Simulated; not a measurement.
## BiSb (model cell, started as rocksalt type), mode at Γ of 111.5i cm⁻¹, pattern of space group no. 107: energy from the parent against largest atomic shift, fitted and tested on a withheld row

System: BiSb (model cell, started as rocksalt type), mode at Γ of 111.5i cm⁻¹, pattern of space group no. 107, 1 Sb and 1 Bi in the cell. Cell as run: a = 4.522, b = 4.522, c = 4.522 Å, angles 60.0, 60.0, 60.0°, 2 atoms. From the study “BiSb (model cell, started as rocksalt type): a soft mode frozen in”.

Method: DFT PBE, scalar-relativistic, plane waves, PAW. Settings shared by all rows: cutoff 420 eV, Methfessel-Paxton occupations, smearing width 0.2 eV. Each path keeps the symmetry of its pattern, so a lower phase may lie along a pattern not tried. Spin-orbit coupling is left out, which can matter for the heavy elements here. A phonon run warned that its eigensolver left some bands unconverged in a pass. The starting cell was built on a prototype and not taken from a measurement, so the phase need not exist.

Computed values, one withheld:

```csv
largest atomic shift (Å),energy from the parent (meV/atom)
0,0.00
0.04,-3.34
0.08,?
0.14,-20.78
0.22,-9.62
0.32,78.50
```

Q: What energy from the parent should the row at largest atomic shift = 0.08 Å hold? Fit a suitable law to the other rows.

**Law.** Measured from the parent, where it is zero, the energy is expanded in even powers of the amplitude, as for a mode whose two signs are alike. In symbols, E = c2 u² + c4 u⁴ + c6 u⁶, with energy from the parent in meV/atom.

**Fit.** Least squares on 4 rows gives c2 = -1794.7, c4 = 40127.6 and c6 = -147608.

| largest atomic shift (Å) | computed | fit | computed − fit |
| --- | --- | --- | --- |
| 0.04 | -3.34 | -2.769 | -0.571 |
| 0.14 | -20.78 | -20.872 | 0.092 |
| 0.22 | -9.62 | -9.598 | -0.022 |
| 0.32 | 78.50 | 78.498 | 0.002 |

The quadratic term is negative, so the parent is unstable along this mode; the fit's minimum lies at u = 0.162 Å, 22.1 meV/atom down.

**Prediction.** At largest atomic shift = 0.08 Å the law predicts -9.881 meV/atom. The computed value is -11.40 meV/atom, 1.519 below the prediction. The row lies between fitted rows, so this is an interpolation.

So the prediction fails: the law follows the fitted rows but not this one.

Measured cost of this study's runs, whether or not they are used above (PBE, BiSb, 2 atoms, cutoff 420 eV), all on 4 threads of Arm Neoverse V2, shared host:

| run | k-mesh | q-mesh | runs | wall time |
| --- | --- | --- | --- | --- |
| SCF | 6×6×6 | – | 1 | 0.45 s |
| cell relaxation | 12×12×12 | – | 3 | 2.9 to 5.5 s each |
| DFPT phonons | 12×12×12 | – | 1 | 14 s |
| DFPT phonons | 12×12×12 | 4×4×4 | 1 | 7.1 min |
| SCF | 12×12×12 | – | 6 | 1.2 to 4.1 s each |

[Logs are printed without paths, hosts, clocks, repeated set-up lines and the standing remarks that a program may print on its own settings, such as how far it seeks lower states.]

[Hosts, paths, dates, database ids (printed as entryN), source tags and the programs' standing remarks are cut or masked in the printed files.]
